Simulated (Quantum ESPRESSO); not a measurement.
# Band extrema and thermoelectric coefficients of GeBr2 (invented, CdI2 type), part 5 of 7

Aim: where do the bands of GeBr2 (invented, CdI2 type) have their extrema, how heavy are electrons and holes, and what Seebeck coefficient follows?

Quantum ESPRESSO 7.5; DFT LDA, scalar-relativistic, plane waves, PseudoDojo norm-conserving pseudopotentials.

So far, gap on the ground-state mesh (eV): step 2 (a first look on a coarse mesh) 1.89; step 3 (relaxation) 1.85. The relaxed cell has a = 3.916, c = 6.113 Å (conventional setting).

## (7) Search between mesh points

An extremum need not lie on a mesh point. Small steps around each candidate give slope and curvature, and a Newton step moves towards the true extremum.

File bands.in:

```
&CONTROL
  verbosity = 'high'
  calculation = 'bands'
  prefix      = 'x'
  outdir      = './tmp'
  pseudo_dir  = './pseudo'
/
&SYSTEM
  nbnd = 23
  ibrav       = 0
  nat         = 3
  ntyp        = 2
  ecutwfc     = 78.0
  occupations = 'fixed'
/
&ELECTRONS
  diago_full_acc = .true.
  diago_thr_init = 1.0d-9
  conv_thr         = 1.0d-12
  mixing_beta      = 0.7
  electron_maxstep = 100
/
ATOMIC_SPECIES
 Ge     72.6300  Ge.upf
 Br     79.9040  Br.upf
CELL_PARAMETERS angstrom
     3.915731588    0.000000000    0.000000000
    -1.957865794    3.391123029    0.000000000
     0.000000000    0.000000000    6.112872137
ATOMIC_POSITIONS crystal
 Ge     0.000000000   0.000000000   0.000000000
 Br     0.333333333   0.666666667   0.261460147
 Br     0.666666667   0.333333333   0.738539853
K_POINTS crystal
 19
   0.000000000  0.222222222 -0.125000000 1
   0.032075015  0.206184715 -0.125000000 1
   0.000000000  0.250000000 -0.125000000 1
   0.000000000  0.222222222 -0.074927501 1
   0.022680461  0.230523847 -0.125000000 1
   0.022680461  0.191240137 -0.125000000 1
   0.022680461  0.210881992 -0.089593397 1
   0.022680461  0.210881992 -0.160406603 1
   0.000000000  0.241864077 -0.089593397 1
   0.000000000  0.241864077 -0.160406603 1
  -0.032075015  0.238259730 -0.125000000 1
   0.000000000  0.194444444 -0.125000000 1
   0.000000000  0.222222222 -0.175072499 1
  -0.022680461  0.213920597 -0.125000000 1
  -0.022680461  0.253204308 -0.125000000 1
  -0.022680461  0.233562453 -0.160406603 1
  -0.022680461  0.233562453 -0.089593397 1
   0.000000000  0.202580367 -0.160406603 1
   0.000000000  0.202580367 -0.089593397 1
```

Run with:

```console
> OMP_NUM_THREADS=1 mpirun -n 4 pw.x -nk 4 -in bands.in > bands.out
```

Output:

```text
[banner, memory and clock lines left out]
Program PWSCF v.7.5

     Atomic positions and unit cell read from directory:
     ./tmp/x.save/

     Message from routine setup:
     using ibrav=0 with symmetry is DISCOURAGED, use correct ibrav instead

     G-vector sticks info

     bravais-lattice index     =            0
     lattice parameter (alat)  =       7.3997  a.u.
     unit-cell volume          =     547.7702 (a.u.)^3
     number of atoms/cell      =            3
     number of atomic types    =            2
     number of electrons       =        28.00
     number of Kohn-Sham states=           23
     kinetic-energy cutoff     =      78.0000  Ry
     charge density cutoff     =     312.0000  Ry
     Exchange-correlation= SLA  PW   NOGX NOGC
                           (   1   4   0   0   0   0   0)

     celldm(1)=   7.399660  celldm(2)=   0.000000  celldm(3)=   0.000000
     celldm(4)=   0.000000  celldm(5)=   0.000000  celldm(6)=   0.000000

     crystal axes: (cart. coord. in units of alat)
               a(1) = (   1.000000   0.000000   0.000000 )
               a(2) = (  -0.500000   0.866025   0.000000 )
               a(3) = (   0.000000   0.000000   1.561106 )

     reciprocal axes: (cart. coord. in units 2 pi/alat)
               b(1) = (  1.000000  0.577350 -0.000000 )
               b(2) = (  0.000000  1.154701  0.000000 )
               b(3) = (  0.000000 -0.000000  0.640571 )

     PseudoPot. # 1 for Ge read from file:
     ./pseudo/Ge.upf
     Pseudo is Norm-conserving + core correction, Zval = 14.0
     Using radial grid of 1524 points,  6 beta functions with:
                l(1) =   0
                l(2) =   0
                l(3) =   1
                l(4) =   1
                l(5) =   2
                l(6) =   2

     PseudoPot. # 2 for Br read from file:
     ./pseudo/Br.upf
     Pseudo is Norm-conserving + core correction, Zval =  7.0
     Using radial grid of 1084 points,  6 beta functions with:
                l(1) =   0
                l(2) =   0
                l(3) =   1
                l(4) =   1
                l(5) =   2
                l(6) =   2

     atomic species   valence    mass     pseudopotential
     Ge               14.00    72.63000     Ge( 1.00)
     Br                7.00    79.90400     Br( 1.00)

     12 Sym. Ops., with inversion, found

   Cartesian axes

     site n.     atom                  positions (alat units)
         1        Ge     tau(   1) = (   0.0000000   0.0000000   0.0000000  )
         2        Br     tau(   2) = (  -0.0000000   0.5773503   0.4081670  )
         3        Br     tau(   3) = (   0.5000000   0.2886751   1.1529390  )

   Crystallographic axes

     site n.     atom                  positions (cryst. coord.)
         1        Ge     tau(   1) = (  0.0000000  0.0000000  0.0000000  )
         2        Br     tau(   2) = (  0.3333333  0.6666667  0.2614601  )
         3        Br     tau(   3) = (  0.6666667  0.3333333  0.7385399  )

     number of k points=    19
                       cart. coord. in units 2pi/alat
        k(    1) = (   0.0000000   0.2566001  -0.0800714), wk =   0.1052632
        k(    2) = (   0.0320750   0.2566001  -0.0800714), wk =   0.1052632
        k(    3) = (   0.0000000   0.2886751  -0.0800714), wk =   0.1052632
        k(    4) = (   0.0000000   0.2566001  -0.0479964), wk =   0.1052632
        k(    5) = (   0.0226805   0.2792806  -0.0800714), wk =   0.1052632
        k(    6) = (   0.0226805   0.2339197  -0.0800714), wk =   0.1052632
        [...]

                       cryst. coord.
        k(    1) = (   0.0000000   0.2222222  -0.1250000), wk =   0.1052632
        k(    2) = (   0.0320750   0.2061847  -0.1250000), wk =   0.1052632
        k(    3) = (   0.0000000   0.2500000  -0.1250000), wk =   0.1052632
        k(    4) = (   0.0000000   0.2222222  -0.0749275), wk =   0.1052632
        k(    5) = (   0.0226805   0.2305238  -0.1250000), wk =   0.1052632
        k(    6) = (   0.0226805   0.1912401  -0.1250000), wk =   0.1052632
        [...]

     Dense  grid:    50921 G-vectors     FFT dimensions: (  45,  45,  72)

     Dynamical RAM for                 wfc:       2.24 MB

     Dynamical RAM for     wfc (w. buffer):       2.24 MB

     Dynamical RAM for           str. fact:       1.55 MB

     Dynamical RAM for           local pot:       0.00 MB

     Dynamical RAM for          nlocal pot:       5.25 MB

     Dynamical RAM for                qrad:       2.84 MB

     Dynamical RAM for          rho,v,vnew:       5.67 MB

     Dynamical RAM for           G-vectors:       3.30 MB

     Dynamical RAM for          h,s,v(r/c):       0.10 MB

     Dynamical RAM for          <psi|beta>:       0.02 MB

     Dynamical RAM for                 psi:       4.47 MB

     Dynamical RAM for                hpsi:       4.47 MB

     Dynamical RAM for      wfcinit/wfcrot:       4.48 MB

     The potential is recalculated from file :
     ./tmp/x.save/charge-density

     Starting wfcs are   17 randomized atomic wfcs +    6 random wfcs

     Band Structure Calculation
     Davidson diagonalization with overlap

     Computing kpt #:     1  of     5 on this pool

     Computing kpt #:     2  of     5 on this pool

     Computing kpt #:     3  of     5 on this pool

     Computing kpt #:     4  of     5 on this pool

     Computing kpt #:     5  of     5 on this pool

     ethr =  1.00E-09,  avg # of iterations = 24.6

     End of band structure calculation

          k = 0.0000 0.2566-0.0801 (  6386 PWs)   bands (ev):

   -19.5647 -19.5603 -19.5590 -19.5578 -19.5570 -10.3050  -9.6416  -2.7103
     0.8930   1.7451   2.1443   3.2346   3.2961   4.6304   7.1600   8.2913
     8.3063  11.0713  12.9536  13.8104  14.3227  14.6168  15.5204

          k = 0.0321 0.2566-0.0801 (  6391 PWs)   bands (ev):

   -19.5647 -19.5604 -19.5590 -19.5578 -19.5569 -10.3013  -9.6403  -2.7128
     0.8966   1.7103   2.1662   3.1980   3.2945   4.6253   7.2028   8.2432
     8.3577  11.0921  12.9014  13.8022  14.2016  14.7918  15.5109

          k = 0.0000 0.2887-0.0801 (  6388 PWs)   bands (ev):

   -19.5653 -19.5600 -19.5592 -19.5574 -19.5568 -10.2444  -9.6226  -2.7379
     0.6981   1.5973   2.0499   3.2153   3.2572   4.5978   7.1771   8.3565
     8.4182  10.8654  12.9888  14.0009  14.6601  14.8277  15.7875

          k = 0.0000 0.2566-0.0480 (  6386 PWs)   bands (ev):

   -19.5647 -19.5603 -19.5590 -19.5578 -19.5570 -10.3181  -9.6242  -2.7291
     0.9193   1.7517   2.1404   3.2378   3.2931   4.5848   7.2001   8.2881
     8.3287  11.1369  12.8478  13.7007  14.4896  14.5106  15.4977

     [... levels at further points cut ...]
          k = 0.0000 0.2339-0.0574 (  6391 PWs)   bands (ev):

   -19.5644 -19.5606 -19.5589 -19.5580 -19.5571 -10.3554  -9.6418  -2.7110
     1.0606   1.8659   2.2116   3.2461   3.3245   4.5922   7.1900   8.1792
     8.2863  11.2786  12.8851  13.6240  14.2095  14.4052  15.3336

     XML data file, pseudopotentials, collected wavefunctions
```

Run time: 6.2 s. Hardware: 4 MPI ranks of Arm Neoverse V2, shared host; peak memory 0.08 GiB; 24 s of CPU time.

## (8) Locating the extrema

File bands.in:

```
&CONTROL
  verbosity = 'high'
  calculation = 'bands'
  prefix      = 'x'
  outdir      = './tmp'
  pseudo_dir  = './pseudo'
/
&SYSTEM
  nbnd = 23
  ibrav       = 0
  nat         = 3
  ntyp        = 2
  ecutwfc     = 78.0
  occupations = 'fixed'
/
&ELECTRONS
  diago_full_acc = .true.
  diago_thr_init = 1.0d-9
  conv_thr         = 1.0d-12
  mixing_beta      = 0.7
  electron_maxstep = 100
/
ATOMIC_SPECIES
 Ge     72.6300  Ge.upf
 Br     79.9040  Br.upf
CELL_PARAMETERS angstrom
     3.915731588    0.000000000    0.000000000
    -1.957865794    3.391123029    0.000000000
     0.000000000    0.000000000    6.112872137
ATOMIC_POSITIONS crystal
 Ge     0.000000000   0.000000000   0.000000000
 Br     0.333333333   0.666666667   0.261460147
 Br     0.666666667   0.333333333   0.738539853
K_POINTS crystal
 19
   0.000000000  0.214740446 -0.153904006 1
   0.010691672  0.209394610 -0.153904006 1
   0.000000000  0.223999705 -0.153904006 1
   0.000000000  0.214740446 -0.137213173 1
   0.007560154  0.217507654 -0.153904006 1
   0.007560154  0.204413084 -0.153904006 1
   0.007560154  0.210960369 -0.142101804 1
   0.007560154  0.210960369 -0.165706207 1
   0.000000000  0.221287731 -0.142101804 1
   0.000000000  0.221287731 -0.165706207 1
  -0.010691672  0.220086282 -0.153904006 1
   0.000000000  0.205481187 -0.153904006 1
   0.000000000  0.214740446 -0.170594839 1
  -0.007560154  0.211973238 -0.153904006 1
  -0.007560154  0.225067808 -0.153904006 1
  -0.007560154  0.218520523 -0.165706207 1
  -0.007560154  0.218520523 -0.142101804 1
   0.000000000  0.208193161 -0.165706207 1
   0.000000000  0.208193161 -0.142101804 1
```

Output:

```text
[banner, memory and clock lines left out]
Program PWSCF v.7.5

     Atomic positions and unit cell read from directory:
     ./tmp/x.save/

     Message from routine setup:
     using ibrav=0 with symmetry is DISCOURAGED, use correct ibrav instead

     G-vector sticks info

     bravais-lattice index     =            0
     lattice parameter (alat)  =       7.3997  a.u.
     unit-cell volume          =     547.7702 (a.u.)^3
     number of atoms/cell      =            3
     number of atomic types    =            2
     number of electrons       =        28.00
[...]
k = 0.0000 0.2587-0.0986 (  6390 PWs)   bands (ev):

[...]
8.3091  11.0338  13.0068  13.8191  14.3155  14.6862  15.5623

          k = 0.0000 0.2480-0.0879 (  6392 PWs)   bands (ev):

[...]
8.2879  11.1184  12.9782  13.7661  14.2131  14.5870  15.4693

     [... levels at further points cut ...]
          k = 0.0000 0.2404-0.0910 (  6392 PWs)   bands (ev):

   -19.5645 -19.5605 -19.5589 -19.5579 -19.5571 -10.3280  -9.6594  -2.6920
     0.9980   1.8236   2.1966   3.2391   3.2990   4.6399   7.1554   8.2328
     8.2733  11.1662  12.9917  13.7223  14.1319  14.5470  15.4261

     XML data file, pseudopotentials, collected wavefunctions
```

Wall time 6.2 s (4 MPI ranks); peak memory 0.08 GiB.

(Continued in part 6 of 7.)

[Launcher and loader lines and one remark on files are left out of these logs.]

[Logs are printed without paths, hosts, clocks, repeated set-up lines and the standing remarks that a program may print on its own settings, such as how far it seeks lower states.]

[Hosts, paths, dates, database ids (printed as entryN), source tags and the programs' standing remarks are cut or masked in the printed files.]
